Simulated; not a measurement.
# Simulated STM of Mo(321), part 2 of 3

What would an STM show on Mo(321) at several biases?

Plane-wave DFT, PBE, built-in PAW (the session's first sound run).

So far, work function, upper face (eV): step 2 (relaxation) 4.21.

## 3. Images and spectra

This step: plane-wave DFT, PBE, built-in PAW; Tersoff-Hamann images.

In the Tersoff-Hamann model the current follows the density of the states between the Fermi level and the bias, at the tip's place. That density is a faint tail, so the mesh is dense, empty bands are added and converged tightly, and narrow windows give the spectrum.

Input file input.yaml:

```yaml
crystal:
  lattice:
    - [2.72798002, 0.0, 0.0]
    - [-0.90932667, 6.80477773, 0.0]
    - [0.0, 0.0, 25.4187291202]
  atoms:
    - { symbol: Mo, position: [0.64285714, 0.92857143, 0.3343990945] }
    - { symbol: Mo, position: [0.85714286, 0.57142857, 0.3675192756] }
    - { symbol: Mo, position: [0.07142857, 0.21428571, 0.4006394567] }
    - { symbol: Mo, position: [0.2985563604, 0.8580285465, 0.4287466142] }
    - { symbol: Mo, position: [0.5194926643, 0.5046605928, 0.4637993796] }
    - { symbol: Mo, position: [0.7227547586, 0.1437894449, 0.4986827836] }
    - { symbol: Mo, position: [0.9272442524, 0.7878859186, 0.5316551832] }
    - { symbol: Mo, position: [0.1450664152, 0.4301112087, 0.565035971] }
    - { symbol: Mo, position: [0.3653111995, 0.0733836305, 0.5996293353] }
    - { symbol: Mo, position: [0.601144713, 0.7194120802, 0.6274164897] }
    - { symbol: Mo, position: [0.8118259375, 0.3655951249, 0.6565158951] }
kpoints:
  mp_grid: { grid: [22, 10, 1] }
hamiltonian:
  xc: pbe
scf:
  occupations: { method: fermi_dirac, width: 0.05 }
  convergence: { dr2_threshold: 1.0e-09 }
  n_extra_bands: 23
efield:
  axis: 3
  dipole_correction: true
  ramp_position: 0.97
  ramp_width: 0.06
output:
  band_densities:
    - { e_range: [-0.3, 0] }
    - { e_range: [-1.0, 0] }
    - { e_range: [-2.0, 0] }
    - { e_range: [0, 0.3] }
    - { e_range: [0, 1.0] }
    - { e_range: [0, 2.0] }
    - { e_range: [-2.0, -1.8] }
    - { e_range: [-1.8, -1.6] }
    - { e_range: [-1.6, -1.4] }
    - { e_range: [-1.4, -1.2] }
    - { e_range: [-1.2, -1.0] }
    - { e_range: [-1.0, -0.8] }
    - { e_range: [-0.8, -0.6] }
    - { e_range: [-0.6, -0.4] }
    - { e_range: [-0.4, -0.2] }
    - { e_range: [-0.2, 0.0] }
    - { e_range: [0.0, 0.2] }
    - { e_range: [0.2, 0.4] }
    - { e_range: [0.4, 0.6] }
    - { e_range: [0.6, 0.8] }
    - { e_range: [0.8, 1.0] }
    - { e_range: [1.0, 1.2] }
    - { e_range: [1.2, 1.4] }
    - { e_range: [1.4, 1.6] }
    - { e_range: [1.6, 1.8] }
    - { e_range: [1.8, 2.0] }
  band_residual_tolerance: 0.0001
  dos: { projected: true, e_range: [-5, 4] }
  write_potential: true
  write_density: true
  volumetric_format: npy
```

On the command line:

```console
dft run input.yaml --threads 4 --pin off --max-ram 6144MiB --backend cpu --events-out ev --progress --plain --runs-dir out
```

Numbers of over 12 decimals in the logs are rounded to 6 here.

The program printed:

```text
[...]
Crystal: 11 atoms, lattice volume = 471.855 Å³
Basis set: ecut = 420 eV, 9287 PW (Γ)
Bands: 100, of which v1, the nominal top of the filled ones, is band 77 counted from 1 (76 counted from 0)
Symmetry: 1 space group operations
[...]
k-points: 112 of 220 (time reversal used)
[...]
SCF iter   1: F=—  HF=-54509.155693 eV  |F-HF|=—  |Δ(HF+E_count)|=         —  Δρ=4.09e-3  dr2=1.66e-1  ethr=1.77e-3  p=-0.004 e·Å  D=-1.57e-3 V/Å  ΔV_dip=0.04 eV  dr2_dipole=2.50e-2  V_vac-E_F(+/−)=4.23/4.19 eV  ⟨swp⟩=8.5  Hψ=51825  notcnv=0  defer=117
[...]
SCF iter  10: F=-54509.154402 eV  HF=-54509.154402 eV  |F-HF|=2.76e-10  |Δ(HF+E_count)|=   1.99e-9  Δρ=3.17e-7  dr2=9.34e-10  ethr=1.00e-12  p=-0.008 e·Å  D=-3.22e-3 V/Å  ΔV_dip=0.08 eV  dr2_dipole=1.39e-13  V_vac-E_F(+/−)=4.19/4.11 eV  ⟨swp⟩=16.5  Hψ=40981  notcnv=0
SCF 1 converged in 10 iterations: F = -54509.154402 eV  dr2 = 9.34e-10
[...]
NSCF: frozen V_eff on 78 k-points
efield: sawtooth ramp at fractional position 0.9700 (kept from the solve that this one continues, or follows in the run), width 0.0600; the density the first Hamiltonian is built on has a dipole p = -0.008 e·Å; the dipole correction subtracts the counter field D = -3.22e-3 V/Å, which shifts the + side's vacuum level by +0.08 eV against the − side's; the planar-averaged density in the ramp window peaks in size at 2.3e-6 e/Å³
WARN: The output density's exchange-correlation potential varies sharply where the density is thin. Do not read a vacuum level from v_tot or v_xc, or from such a field of the output density. On a cell that repeats whose density bears no net charge and no dipole along the vacuum's axis use v_es (v_loc + v_h of the components); under efield.dipole_correction with no amplitude use v_es + v_field, which holds any externa [...]
SCF converged after 10 iterations
Free energy (F): -54509.154402 eV
[...]
Internal energy: -54509.081717 eV  (E = F + TS)
E sigma→0 (E₀):  -54509.118060 eV
Entropy (-TS):   -0.072685 eV (-6.608 meV/atom)
Fermi energy:    5.099811 eV
Dipole field:    D = -0.003223 V/Å  (p = -0.008405 e·Å, saw-weighted, corrected)
Work function:   Φ+ = 4.1943 eV   Φ− = 4.1124 eV
[...]
--- Band table (eV; the first three rows and the last of 112) ---
  k-point 0: bands = [... 73 lower, 4.1680, 4.2776, 4.8558, 5.0056, 5.3122, 5.3627, 5.6864, 5.8059, ... 19 higher]
  k-point 1: bands = [... 73 lower, 4.2025, 4.4094, 4.8517, 4.9627, 5.2271, 5.4458, 5.7427, 5.9382, ... 19 higher]
  k-point 2: bands = [... 73 lower, 4.3112, 4.4607, 4.7682, 4.8909, 5.3259, 5.6167, 5.9099, 6.0494, ... 19 higher]
  k-point 111: bands = [... 73 lower, 4.9775, 5.5346, 5.5530, 5.5997, 5.7782, 5.9654, 6.0301, 6.1869, ... 19 higher]
--- Band densities, each state counted as filled ---
  window                                       electrons  max residual (eV)  cut levels
  e_range: [-0.3, 0]                            2.727273             5.3e-6           0
  e_range: [-1, 0]                              9.236364             5.3e-6           0
  e_range: [-2, 0]                             23.590909             5.3e-6           0
  e_range: [0, 0.3]                             2.963636             3.2e-5           0
  e_range: [0, 1]                              12.163636             3.9e-5           0
  e_range: [0, 2]                              30.036364             3.5e-5           0
  e_range: [-2, -1.8]                           2.581818             3.0e-6           0
  e_range: [-1.8, -1.6]                         3.281818             2.9e-6           0
  e_range: [-1.6, -1.4]                         3.227273             2.9e-6           0
  e_range: [-1.4, -1.2]                         2.745455             3.0e-6           0
  e_range: [-1.2, -1]                           2.518182             2.9e-6           0
  e_range: [-1, -0.8]                           1.709091             2.9e-6           0
  e_range: [-0.8, -0.6]                         1.954545             2.9e-6           0
  e_range: [-0.6, -0.4]                         1.745455             2.8e-6           0
  e_range: [-0.4, -0.2]                         2.018182             2.9e-6           0
  e_range: [-0.2, 0]                            1.809091             5.3e-6           0
  e_range: [0, 0.2]                             1.790909             2.8e-5           0
  e_range: [0.2, 0.4]                           2.281818             3.7e-5           0
  e_range: [0.4, 0.6]                           2.509091             3.9e-5           0
  e_range: [0.6, 0.8]                           2.590909             3.5e-5           0
  e_range: [0.8, 1]                             2.990909             3.5e-5           0
  e_range: [1, 1.2]                             3.309091             3.3e-5           0
  e_range: [1.2, 1.4]                           3.700000             3.5e-5           0
  e_range: [1.4, 1.6]                           3.809091             3.5e-5           0
  e_range: [1.6, 1.8]                           3.345455             3.5e-5           0
  e_range: [1.8, 2]                             3.709091             3.4e-5           0
```

Wall time 5.8 min (4 threads of Arm Neoverse V2, shared host); peak memory 5.1 GiB; 23 min of CPU time.

Numbers from this step:

| Quantity | Value |
| --- | --- |
| energy at zero smearing | -54509.1181 eV |
| work function, upper face | 4.194 eV |
| work function, lower face | 4.112 eV |
| dipole along the normal | -0.008405 e·Å |
| decay constant at -0.3 V | 1.102 Å⁻¹ |
| decay constant at -1 V | 1.133 Å⁻¹ |
| decay constant at -2 V | 1.160 Å⁻¹ |
| decay constant at +0.3 V | 1.063 Å⁻¹ |
| decay constant at +1 V | 1.014 Å⁻¹ |
| decay constant at +2 V | 0.9441 Å⁻¹ |
| step between the vacuum levels | 0.08193 eV |

Tip height over the top atom over a1 and a2. Constant current at the density 1.678e-05 e/Å^3, sample bias +1 V.

Ten even steps from '0' (4.51 Å) to '9' (5.24 Å):
```
00000000000000000000
00000000000000000000
00000000000000000000
11111111111111111111
22222222222222222222
33333333333333333333
44444444444444444444
55555555555555555555
66666677777777666666
77777777777777777777
88888888888888888888
99999999999999999999
99999999999999999999
99999999999999999999
99999999999999999999
99999999999999999999
99999999999999999999
88888888888888888888
77777777777777777777
66666666666666666666
55555555555555555555
44444444444444444444
22222222222222222222
11111111111111111111
```
Columns: a1 from 0 to 0.95; rows upwards: a2 from 0 to 0.958.

Tip height over the top atom over a1 and a2. Constant current at the density 2.133e-03 e/Å^3, sample bias +2 V.

Values in Å, 12 rows by 16 columns, each cell a mean:
```
2.09 2.08 2.08 2.08 2.09 2.11 2.13 2.14 2.16 2.17 2.17 2.17 2.16 2.15 2.13 2.11
2.24 2.23 2.22 2.22 2.23 2.24 2.26 2.27 2.29 2.29 2.30 2.30 2.29 2.28 2.27 2.26
2.44 2.43 2.43 2.42 2.43 2.43 2.44 2.45 2.47 2.47 2.48 2.48 2.48 2.48 2.47 2.46
2.68 2.67 2.66 2.65 2.65 2.65 2.66 2.66 2.67 2.68 2.69 2.69 2.70 2.70 2.69 2.69
2.95 2.95 2.94 2.93 2.93 2.92 2.92 2.93 2.93 2.94 2.95 2.95 2.96 2.96 2.96 2.96
3.19 3.19 3.18 3.18 3.17 3.17 3.16 3.16 3.17 3.17 3.18 3.18 3.19 3.19 3.20 3.20
3.34 3.34 3.33 3.33 3.32 3.32 3.31 3.31 3.32 3.32 3.33 3.33 3.34 3.34 3.34 3.34
3.38 3.38 3.38 3.37 3.36 3.36 3.36 3.36 3.36 3.36 3.37 3.38 3.38 3.38 3.39 3.39
3.32 3.31 3.31 3.30 3.30 3.29 3.29 3.29 3.30 3.30 3.31 3.31 3.32 3.32 3.32 3.32
3.13 3.12 3.12 3.11 3.11 3.10 3.10 3.11 3.11 3.12 3.12 3.13 3.14 3.14 3.14 3.14
2.79 2.79 2.78 2.77 2.77 2.77 2.77 2.78 2.79 2.80 2.80 2.81 2.81 2.81 2.81 2.80
2.32 2.31 2.30 2.30 2.31 2.32 2.33 2.34 2.36 2.37 2.37 2.37 2.37 2.36 2.35 2.34
```
Columns: a1 from 0 to 0.95; rows upwards: a2 from 0 to 0.958.

Tip height over the top atom over a1 and a2. Constant current at the density 1.677e-04 e/Å^3, sample bias -0.3 V.

Values in Å, 12 rows by 16 columns, each cell a mean:
```
2.35 2.36 2.36 2.37 2.37 2.37 2.37 2.37 2.36 2.36 2.35 2.35 2.34 2.34 2.34 2.35
2.49 2.50 2.50 2.50 2.50 2.50 2.50 2.49 2.49 2.49 2.48 2.48 2.48 2.49 2.49 2.49
2.69 2.69 2.69 2.69 2.69 2.69 2.69 2.68 2.68 2.68 2.68 2.69 2.69 2.69 2.69 2.69
2.89 2.89 2.89 2.89 2.89 2.89 2.90 2.90 2.90 2.90 2.90 2.90 2.89 2.89 2.89 2.89
3.07 3.08 3.08 3.08 3.09 3.09 3.09 3.09 3.09 3.09 3.09 3.08 3.08 3.08 3.07 3.07
3.22 3.22 3.22 3.23 3.24 3.24 3.24 3.24 3.24 3.23 3.23 3.22 3.22 3.21 3.21 3.21
3.29 3.30 3.30 3.31 3.31 3.32 3.32 3.31 3.31 3.30 3.30 3.29 3.29 3.28 3.28 3.29
3.28 3.29 3.29 3.30 3.30 3.31 3.30 3.30 3.29 3.29 3.28 3.27 3.27 3.27 3.27 3.27
3.17 3.18 3.19 3.19 3.20 3.20 3.19 3.19 3.18 3.17 3.16 3.16 3.15 3.15 3.16 3.16
2.96 2.97 2.98 2.98 2.98 2.98 2.98 2.97 2.96 2.95 2.94 2.94 2.93 2.94 2.94 2.95
2.66 2.66 2.67 2.68 2.68 2.67 2.67 2.66 2.65 2.64 2.64 2.63 2.63 2.63 2.64 2.65
2.39 2.39 2.40 2.41 2.41 2.41 2.41 2.41 2.40 2.39 2.39 2.38 2.37 2.37 2.38 2.38
```
Columns: a1 from 0 to 0.95; rows upwards: a2 from 0 to 0.958.

Tip height over the top atom over a1 and a2. Constant current at the density 5.821e-06 e/Å^3, sample bias -2 V.

Values in Å, 12 rows by 16 columns, each cell a mean:
```
4.71 4.71 4.71 4.71 4.71 4.71 4.71 4.71 4.71 4.71 4.71 4.71 4.71 4.71 4.71 4.71
4.73 4.73 4.73 4.73 4.73 4.73 4.73 4.73 4.73 4.73 4.73 4.73 4.73 4.73 4.73 4.73
4.82 4.82 4.82 4.82 4.82 4.82 4.82 4.82 4.82 4.82 4.82 4.82 4.82 4.82 4.82 4.82
4.94 4.94 4.94 4.94 4.94 4.94 4.94 4.94 4.94 4.94 4.94 4.94 4.94 4.94 4.94 4.94
5.05 5.05 5.05 5.05 5.05 5.05 5.05 5.05 5.05 5.05 5.05 5.05 5.05 5.05 5.05 5.05
5.13 5.13 5.13 5.13 5.13 5.13 5.13 5.13 5.13 5.13 5.13 5.13 5.13 5.13 5.13 5.13
5.17 5.17 5.17 5.17 5.17 5.17 5.18 5.18 5.17 5.17 5.17 5.17 5.17 5.17 5.17 5.17
5.17 5.17 5.17 5.17 5.17 5.17 5.17 5.17 5.17 5.17 5.17 5.17 5.17 5.17 5.17 5.17
5.12 5.12 5.12 5.12 5.13 5.13 5.13 5.13 5.12 5.12 5.12 5.12 5.12 5.12 5.12 5.12
5.03 5.03 5.03 5.03 5.03 5.03 5.03 5.03 5.03 5.03 5.03 5.03 5.03 5.03 5.03 5.03
4.91 4.91 4.91 4.91 4.91 4.91 4.91 4.91 4.91 4.91 4.90 4.90 4.90 4.90 4.90 4.90
4.78 4.78 4.79 4.79 4.79 4.79 4.79 4.78 4.78 4.78 4.78 4.78 4.78 4.78 4.78 4.78
```
Columns: a1 from 0 to 0.95; rows upwards: a2 from 0 to 0.958.

Density over a1 and a2. Constant height 5 Å over the top atom, sample bias -1 V.

Values in units of 1e-6 e/Å³, 12 rows by 16 columns, each cell a mean:
```
2.3 2.3 2.3 2.3 2.3 2.3 2.3 2.3 2.3 2.3 2.3 2.3 2.3 2.3 2.3 2.3
2.5 2.5 2.5 2.5 2.5 2.5 2.5 2.5 2.5 2.5 2.5 2.5 2.5 2.5 2.5 2.5
3.0 3.0 3.0 3.0 3.0 3.0 3.0 3.0 3.0 3.0 3.0 3.0 3.0 3.0 3.0 3.0
3.9 3.9 3.9 3.9 3.9 3.9 3.9 3.9 3.9 3.9 3.9 3.9 3.9 3.9 3.9 3.9
5.0 5.0 5.0 5.1 5.1 5.1 5.1 5.1 5.1 5.1 5.1 5.1 5.0 5.0 5.0 5.0
6.1 6.1 6.1 6.1 6.2 6.2 6.2 6.2 6.2 6.2 6.1 6.1 6.1 6.1 6.1 6.1
6.7 6.7 6.8 6.8 6.8 6.8 6.9 6.9 6.8 6.8 6.8 6.8 6.7 6.7 6.7 6.7
6.7 6.7 6.7 6.8 6.8 6.8 6.8 6.8 6.8 6.7 6.7 6.7 6.7 6.7 6.7 6.7
5.9 5.9 6.0 6.0 6.0 6.0 6.0 6.0 6.0 5.9 5.9 5.9 5.9 5.9 5.9 5.9
4.7 4.7 4.7 4.8 4.8 4.8 4.8 4.7 4.7 4.7 4.7 4.7 4.7 4.7 4.7 4.7
3.5 3.5 3.5 3.6 3.6 3.6 3.6 3.5 3.5 3.5 3.5 3.5 3.5 3.5 3.5 3.5
2.7 2.7 2.7 2.7 2.7 2.7 2.7 2.7 2.7 2.7 2.7 2.7 2.7 2.7 2.7 2.7
```
Columns: a1 from 0 to 0.95; rows upwards: a2 from 0 to 0.958.

Table of local density of states 4 A over the top atom by energy, zero at the Fermi level; values in e/(Å³ eV):

```
energy (eV)  mean over the cell  over Mo (atom 11)
      -1.90              8.0e-6             1.3e-5
      -1.70              1.2e-5             1.9e-5
      -1.50              1.7e-5             2.9e-5
      -1.30              1.8e-5             2.9e-5
      -1.10              2.8e-5             4.8e-5
      -0.90              2.7e-5             4.6e-5
      -0.70              4.0e-5             6.8e-5
      -0.50              3.2e-5             4.7e-5
      -0.30              6.2e-5             9.9e-5
      -0.10              6.0e-5             1.0e-4
       0.10              9.3e-5             1.6e-4
       0.30              1.0e-4             1.8e-4
       0.50              1.1e-4             1.9e-4
       0.70              1.4e-4             2.7e-4
       0.90              2.1e-4             3.9e-4
       1.10              2.6e-4             4.8e-4
       1.30              2.3e-4             4.4e-4
       1.50              2.3e-4             4.7e-4
       1.70              1.2e-4             2.5e-4
       1.90              1.6e-4             2.9e-4
```

States from -1 to 0 eV. Planar mean of the window's density against height over the top atom:

```
height over the top atom (Å)  planar mean of the window's density (e/Å³)
                        1.50                                     0.00934
                        1.75                                     0.00577
                        2.00                                     0.00349
                        2.25                                     0.00207
                        2.50                                     0.00122
                        2.75                                      7.1e-4
                        3.00                                      4.1e-4
                        3.25                                      2.4e-4
                        3.50                                      1.4e-4
                        3.75                                      7.8e-5
                        4.00                                      4.4e-5
                        4.25                                      2.5e-5
                        4.50                                      1.4e-5
                        4.75                                      7.9e-6
                        5.00                                      4.4e-6
                        5.25                                      2.5e-6
                        5.50                                      1.4e-6
                        5.75                                      7.8e-7
                        6.00                                      4.3e-7
                        6.25                                      2.4e-7
                        6.50                                      1.4e-7
                        6.75                                      7.5e-8
                        7.00                                      4.2e-8
```

Projected DOS per atom over height of the atomic layer and energy from the Fermi level. Layers: Mo Mo Mo Mo Mo Mo Mo Mo Mo Mo Mo from below.

Ten even steps from '0' (0.23 states/eV) to '9' (2.07 states/eV), each cell a mean:
```
87677678778
87587669667
97586667677
76565455566
65433333455
65422222455
63311211335
74311211346
63201110335
75323321356
86534343668
87755554677
66544544566
77644544666
77756664777
46788988865
24477577443
45464345344
35685558554
24576668543
01366666321
01245455210
```
Columns: height of the atomic layer (Å) from 8.5 to 16.7 (not evenly spaced); rows upwards: energy from the Fermi level (eV) from -4.97 to 1.96.

Band density in the cb plane at fractional x = 0.857, with atoms of Mo within 0.2 Å of it.

Ten steps, logarithmic in the rise over the least value, from '0' (0.000 Å⁻³) to '9' (0.074 Å⁻³), each cell a mean:
```
12346789997533343344554434555544321100000000
12346789997533444334566544455554321100000000
12345777876434554335787764456765432100000000
11245667765434554346788865567876532110000000
01234566665554433346787655688876543210000000
01223456788875323445676544578776543210000000
01123456799985323444555443456666543211000000
00122356789986445554444444345666544321000000
00112346789985456653334554456787654321000000
00012345788864456653345665457999765321000000
00011245677654444443345665457999875421100000
00011234567765433344445554458999865421000000
00011234566777543455555543357899865321000000
00011234566788754567776443345688754321000000
00112345566688765678886544445566543210000000
01123455666677665688875445555544432110000000
01234567766554445567764445555443321100000000
01245678886533334456654444555543321100000000
```
Columns run along c (16.0 Å, from fractional 0.22 to 0.85 of the cell), rows up along b (6.9 Å). Atoms in or near the plane, at fractional coordinates: Mo at (0.37, 0.57), Mo at (0.53, 0.79), Mo at (0.66, 0.37).

Band density in the cb plane at fractional x = 0.857, with atoms of Mo within 0.2 Å of it.

Ten steps, logarithmic in the rise over the least value, from '0' (0.00 Å⁻³) to '9' (0.25 Å⁻³), each cell a mean:
```
01245789997543444445555545566654321100000000
01245788997433444445676554566665421100000000
01235677876434554445788754567775432100000000
01234567765444444446788865577876532100000000
01124556666554434456888755688876542110000000
00123456788875434455777644578776543210000000
00123456789986434555555444455666543210000000
00012346899986545554444444445676543211000000
00012346799985455654444554456787654321000000
00011245788865445554445565567999764321000000
00011235677665444454455565568999965321000000
00001234567765444444555554468999865321000000
00011234566776544555566544457999864321000000
00011234566688755577776544456788754311000000
00112345566689765678886544455666543210000000
00123455666676655678875445555554432110000000
01234567776654445567765445666554322100000000
01235678887543344555655445666554321100000000
```
Columns run along c (16.0 Å, from fractional 0.22 to 0.85 of the cell), rows up along b (6.9 Å). Atoms in or near the plane, at fractional coordinates: Mo at (0.37, 0.57), Mo at (0.53, 0.79), Mo at (0.66, 0.37).

Band density in the cb plane at fractional x = 0.857, with atoms of Mo within 0.2 Å of it.

Ten steps, logarithmic in the rise over the least value, from '0' (0.00 Å⁻³) to '9' (0.55 Å⁻³), each cell a mean:
```
01235789997655555556666555666654321000000000
01235689996545565556777655566654321000000000
01234567876544565556788766667765421100000000
00123567776544555556888876678875432100000000
00123456776655555557888877789876432100000000
00123456788876545566777666678766532100000000
00012356899987655566666555556666543210000000
00012346899997655666555554445676543210000000
00011245899987666765555664456788653210000000
00001235688876556665555676567899864311000000
00001234567765555555556776678999975321000000
00001234566766555555566665678999975321000000
00001234556777655566666554567899864311000000
00001234556788766677876544456788653210000000
00012234566799876788876554556666532110000000
00112345677777666788875555666654432100000000
00123456777665555568865556666554321100000000
01234677887655555556665555666554321000000000
```
Columns run along c (16.0 Å, from fractional 0.22 to 0.85 of the cell), rows up along b (6.9 Å). Atoms in or near the plane, at fractional coordinates: Mo at (0.37, 0.57), Mo at (0.53, 0.79), Mo at (0.66, 0.37).

By hand: a state at energy E under a flat barrier decays with κ = 0.512 √(barrier in eV) Å⁻¹. For the window at +0.3 V the mean barrier is 4.19 − (+0.15) = 4.04 eV, so κ = 1.03 Å⁻¹ for states at the zone centre; the fit gives 1.06 Å⁻¹. It is larger, as for states with momentum along the surface, which decay faster.

Over the biases and setpoints the corrugation runs from 0.48 to 1.3 Å.

(Continued in part 3 of 3.)

[Logs are printed without paths, hosts, clocks, repeated set-up lines and the standing remarks that a program may print on its own settings, such as how far it seeks lower states.]

[Hosts, paths, dates, database ids (printed as entryN), source tags and the programs' standing remarks are cut or masked in the printed files.]
